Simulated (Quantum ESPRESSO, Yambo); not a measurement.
# A GW chain in Yambo: MoS2 (2H monolayer), part 2 of 3

How does a plane-wave GW calculation on MoS2 (2H monolayer) run from the first input to the gap?

Quantum ESPRESSO 7.5 and Yambo 5.3.0; PBE and many-body steps on it, plane waves. Known limits of the many-body steps: not at the basis limit; no spin-orbit coupling.

So far. Step 2 (Ground state): The gap is indirect, with the least direct gap 0.018 eV higher. Step 3 (Bands along the symmetry lines): The gap is 1.657 eV, as in the run before at this level.

### 4. Empty states on the mesh, 6×6×1 mesh, 89 bands

Level of this step: DFT, PBE, plane waves, norm-conserving pseudopotentials (Quantum ESPRESSO).

The sums over transitions need many empty states on a uniform mesh; this step solves for them.

The input, pw.in:

```
&control
  calculation = 'nscf'
  prefix = 'x'
  outdir = 'o'
  pseudo_dir = 'pseudo'
/
&system
  ibrav = 0
  nat = 3
  ntyp = 2
  ecutwfc = 72.0
  nbnd = 89
  force_symmorphic = .true.
/
&electrons
  conv_thr = 1e-9
  electron_maxstep = 80
  diago_full_acc = .true.
  diago_thr_init = 5e-6
/
ATOMIC_SPECIES
  Mo 95.95 Mo.upf
  S 32.06 S.upf
CELL_PARAMETERS angstrom
  3.1851812601 -0.0000000000 0.0000000000
  -1.5925906300 2.7584478869 0.0000000000
  0.0000000000 0.0000000000 16.0000000000
ATOMIC_POSITIONS crystal
  Mo 0.3333333333 0.6666666667 0.5000000000
  S 0.6666666667 0.3333333333 0.5976880399
  S 0.6666666667 0.3333333333 0.4023119601
K_POINTS automatic
  6 6 1 0 0 0
```

Launch:

```sh
> OMP_NUM_THREADS=1 mpirun -n 4 pw.x -nk 4 -in pw.in > pw.out
```

Log:

```text
[banner, memory and clock lines left out]
Program PWSCF v.7.5 starts

     Atomic positions and unit cell read from directory:
     o/x.save/

     Message from routine setup:
     using ibrav=0 with symmetry is DISCOURAGED, use correct ibrav instead

     G-vector sticks info

     bravais-lattice index     =            0
     lattice parameter (alat)  =       6.0191  a.u.
     unit-cell volume          =     948.6708 (a.u.)^3
     number of atoms/cell      =            3
     number of atomic types    =            2
     number of electrons       =        26.00
     number of Kohn-Sham states=           89
     kinetic-energy cutoff     =      72.0000  Ry
     charge density cutoff     =     288.0000  Ry
     Exchange-correlation= PBE
                           (   1   4   3   4   0   0   0)

     celldm(1)=   6.019120  celldm(2)=   0.000000  celldm(3)=   0.000000
     celldm(4)=   0.000000  celldm(5)=   0.000000  celldm(6)=   0.000000

     crystal axes: (cart. coord. in units of alat)
               a(1) = (   1.000000  -0.000000   0.000000 )
               a(2) = (  -0.500000   0.866025   0.000000 )
               a(3) = (   0.000000   0.000000   5.023262 )

     reciprocal axes: (cart. coord. in units 2 pi/alat)
               b(1) = (  1.000000  0.577350 -0.000000 )
               b(2) = (  0.000000  1.154701 -0.000000 )
               b(3) = ( -0.000000 -0.000000  0.199074 )
     Pseudo is Norm-conserving + core correction, Zval = 14.0
     Generated using ONCVPSP code by D. R. Hamann
     Using radial grid of 1640 points,  6 beta functions with:
     Pseudo is Norm-conserving + core correction, Zval =  6.0
     Generated using ONCVPSP code by D. R. Hamann
     Using radial grid of 1146 points,  6 beta functions with:
     Mo               14.00    95.95000     Mo( 1.00)
     S                 6.00    32.06000     S ( 1.00)

     12 Sym. Ops. (no inversion) found

   Cartesian axes

     site n.     atom                  positions (alat units)
         1        Mo     tau(   1) = (  -0.0000000   0.5773503   2.5116310  )
         2        S      tau(   2) = (   0.5000000   0.2886751   3.0023436  )
         3        S      tau(   3) = (   0.5000000   0.2886751   2.0209184  )

     number of k points=     7
                       cart. coord. in units 2pi/alat
        k(    1) = (   0.0000000   0.0000000   0.0000000), wk =   0.0555556
        k(    2) = (   0.0000000   0.1924501   0.0000000), wk =   0.3333333
        k(    3) = (   0.0000000   0.3849002   0.0000000), wk =   0.3333333
        k(    4) = (   0.0000000  -0.5773503   0.0000000), wk =   0.1666667
        k(    5) = (   0.1666667   0.2886751   0.0000000), wk =   0.3333333
        k(    6) = (   0.1666667   0.4811252   0.0000000), wk =   0.6666667
        k(    7) = (   0.3333333   0.5773503   0.0000000), wk =   0.1111111

     Dense  grid:    78259 G-vectors     FFT dimensions: (  36,  36, 180)

     The potential is recalculated from file :
     o/x.save/charge-density

     Starting wfcs are   18 randomized atomic wfcs +   71 random wfcs

     Band Structure Calculation

     End of band structure calculation

          k = 0.0000 0.0000 0.0000 (  9735 PWs)   bands (ev):

   -60.6250 -34.7610 -34.5547 -34.5547 -13.8097 -12.5096  -5.3277  -2.3418
    -2.3418  -1.4986  -1.2395  -1.2395   0.2653   3.0177   3.0177   3.2627
     3.2627   5.6114   6.0380   6.4923   7.3931   9.1858   9.2855  10.7983
[...]
35.0435

          k = 0.0000 0.1925 0.0000 (  9742 PWs)   bands (ev):

[...]
35.3790

          k = 0.0000 0.3849 0.0000 (  9806 PWs)   bands (ev):

[...]
32.1941  33.4460  33.6152  34.0433  34.1955  34.2872  34.7036  34.8628
    35.2330  35.4654  36.0753  36.2902  36.3756  36.4489  37.3139  37.3980
    38.0085

          k = 0.0000-0.5774 0.0000 (  9802 PWs)   bands (ev):

     [... further k-points ...]

     highest occupied, lowest unoccupied level (ev):     0.2653    1.9227

     XML data file, pseudopotentials, collected wavefunctions
```

It took 20 s on 4 MPI ranks of Arm Neoverse V1, shared host; peak memory 0.58 GiB.

Numbers from this step:

```
gap                                                           : 1.657 eV
k of the valence top                                          : 0, 0, 0
k of the conduction bottom                                    : 0.3333, 0.3333, 0
least direct gap                                              : 1.676 eV
k points computed                                             : 7
lowest point of the top converged band, above the valence top : 34.78 eV
```

On this mesh the gap is 1.657 eV.

### 5. Conversion and set-up

This step: Yambo 5.3.0; conversion and set-up on PBE, plane waves, norm-conserving pseudopotentials.

The states are converted to the many-body program's format and the q mesh is built.

Launch:

```sh
> (cd o/x.save; p2y > p2y.log; mv SAVE ../..); yambo > setup.log
```

Log:

```text
 Yambo, version 5.3.0

 [02] CORE Variables Setup
 =========================

  [02.01] Unit cells
  ==================

  Cell kind             :  HCP
  Atoms in the cell     :  Mo  S
  number of Mo atoms    :  1
  number of S  atoms    :  2

  List of atomic masses
  Mass of Mo    :  95.95000
  Mass of S     :  32.06000

  List of atomic coordinates    : [cc]
  Mo1       : -0.23797E-09   3.4751       15.118      order 1
  S1       :   3.00956   1.73757  18.07147  order 2
  S2       :   3.00956   1.73757  12.16415  order 3

  Alat factors          :   6.01912   5.21271  30.23562 [a.u.]
  Direct lattice volume :  948.6708 [a.u.]
  Direct lattice vectors:  A[ 1 ]  A[ 2 ]  A[ 3 ]
   A[ 1 ]:  1.000000 -0.000000  0.000000  [iru]
   6.019120 -0.000000  0.000000  [cc]
   A[ 2 ]: -0.500000  1.000000  0.000000  [iru]
  -3.009560  5.212711  0.000000  [cc]
   A[ 3 ]:  0.000000  0.000000  1.000000  [iru]
    0.00000   0.00000  30.23562  [cc]

  Recip. lattice volume :  0.261471 [a.u.]
  Recip. lattice vectors:  B[ 1 ]  B[ 2 ]  B[ 3 ]
   B[ 1 ]:  1.000000  0.500000  0.000000  [iku]
   1.043871  0.602679 -0.000000  [cc]
   B[ 2 ]:  0.000000  1.000000  0.000000  [iku]
   0.000000  1.205358 -0.000000  [cc]
   B[ 3 ]:  0.000000  0.000000  1.000000  [iku]
  -0.000000 -0.000000  0.207807  [cc]

  [02.02] Symmetries
  ==================

  Inversion symmetry    : yes
  Spatial inversion     : no
  Inversion index       :  13
  K-space Time-reversal : yes
  Magnetic symmetries   : no
  Time-reversal derived K-space symmetries:  13  24
  Group table correct   : yes
  Symmetries units      :  [cc]

   [S  1]:   1.0000       0.0000       0.0000      0.11044E-15   1.0000       0.0000       0.0000       0.0000       1.0000
   [S  2]:  -1.0000       0.0000       0.0000      0.36252E-10   1.0000       0.0000       0.0000       0.0000      -1.0000
   [S  3]: -0.500000  0.866025  0.000000 -0.866025 -0.500000  0.000000  0.000000  0.000000  1.000000
[...]
[S  9]: -0.500000 -0.866025  0.000000  0.866025 -0.500000  0.000000  0.000000  0.000000 -1.000000
   [S 10]: -0.500000  0.866025  0.000000 -0.866025 -0.500000  0.000000  0.000000  0.000000 -1.000000
     [... 12 further rows ...]
   [S*23]: -0.500000 -0.866025 -0.000000 -0.866025  0.500000 -0.000000 -0.000000 -0.000000 -1.000000
   [S*24]: -0.500000  0.866025 -0.000000  0.866025  0.500000 -0.000000 -0.000000 -0.000000 -1.000000

  [02.03] Reciprocal space
  ========================

  nG shells         :   3782
  nG charge         :   78259
  nG WFs            :  12091
  nC WFs            :   9806
  G-vecs. in first 80 shells:  [ Number ]
    1   3   5   7   9  11  17  29  31
    43   55   57   69   81   83   95   97  109
   121  123  129  141  153  165  177  189  191
[...]
767   779   791   803   815   839   851   863
  ...
  Shell energy in first 80 shells:  [ mHa ]
[...]
K/Q-points units:
  rlu = crystal or reduced units; cc = cartesian coordinates; iku = interal k-units

  K [1]          [rlu]:  0.000000  0.000000  0.000000
         WF components:   9735
  K [2]          [rlu]:  0.000000  0.166667  0.000000
         WF components:   9742
  K [3]          [rlu]:  0.000000  0.333333  0.000000
         WF components:   9806
  K [4]          [rlu]:  0.000000 -0.500000  0.000000
         WF components:   9802
  K [5]          [rlu]:  0.166667  0.166667  0.000000
         WF components:   9798
  K [6]          [rlu]:  0.166667  0.333333  0.000000
         WF components:   9798
  K [7]          [rlu]:  0.333333  0.333333  0.000000
         WF components:   9804

  [02.05] Energies & Occupations
  ==============================

  [X] === General ===
  [X] Electronic Temperature                        :  0.000000  0.000000 [eV K]
  [X] Bosonic    Temperature                        :  0.000000  0.000000 [eV K]
  [X] Finite Temperature mode                       : no
  [X] El. density                                   :  0.18495E+24 [cm-3]
  [X] Fermi Level                                   :  0.265295 [eV]

  [X] === Gaps and Widths ===
  [X] Conduction Band Min                           :  1.657368 [eV]
  [X] Valence Band Max                              :  0.000000 [eV]
  [X] Filled Bands                                  :  13
  [X] Empty Bands                                   :   14   89
  [X] Direct Gap                                    :  1.675666 [eV]
  [X] Direct Gap localized at k                     :   7
  [X] Indirect Gap                                  :  1.657368 [eV]
  [X] Indirect Gap between kpts                     :   1   7
  [X] Last valence band width                       :  0.962486 [eV]
  [X] 1st conduction band width                     :  1.095029 [eV]

  E @ K [1]:  [eV]
  -60.89027 -35.02627 -34.81998 -34.81998 -14.07503 -12.77494  -5.59296  -2.60709
[...]
occ @ K [1]
[...]
E @ K [2]:  [eV]
[...]
occ @ K [2]
[...]
E @ K [3]:  [eV]
[...]
occ @ K [3]
[...]
E @ K [4]:  [eV]
[...]
occ @ K [4]
[...]
E @ K [5]:  [eV]
[...]
occ @ K [5]
[...]
E @ K [6]:  [eV]
[...]
occ @ K [6]
[...]
E @ K [7]:  [eV]
[...]
occ @ K [7]
[...]
0.000000  0.000000  0.000000  0.000000  0.000000  0.000000  0.000000  0.000000
   0.000000  0.000000  0.000000  0.000000  0.000000  0.000000  0.000000  0.000000

 [03] Transferred momenta grid and indexing
 ==========================================

 IBZ Q-points                                      :   7
 BZ  Q-points                                      :   36

 K/Q-points units:
 rlu = crystal or reduced units; cc = cartesian coordinates; iku = interal k-units

 Q [1]          [rlu]:  0.000000  0.000000  0.000000
 Q [2]          [rlu]:  0.21255E-16  0.16667       0.0000
 Q [3]          [rlu]:  0.42510E-16  0.33333       0.0000
 Q [4]          [rlu]: -0.63764E-16 -0.50000       0.0000
 Q [5]          [rlu]:  0.166667  0.166667  0.000000
 Q [6]          [rlu]:  0.166667  0.333333  0.000000
 Q [7]          [rlu]:  0.333333  0.333333  0.000000

  [03.01] X indexes
  =================

   [03.01.01] Sigma indexes
   ========================

 [06] Game Over & Game summary
```

(Part 2 of 3 ends here.)

[Paths, hosts, dates, memory and timing lines, banners, echoed tables and standing remarks are left out of the program output.]

[Logs are printed without paths, hosts, clocks, repeated set-up lines and the standing remarks that a program may print on its own settings, such as how far it seeks lower states.]

[Runs of the session that timed out or met a known fault of the program may be left out.]

[Hosts, paths, dates, database ids (printed as entryN), source tags and the programs' standing remarks are cut or masked in the printed files.]
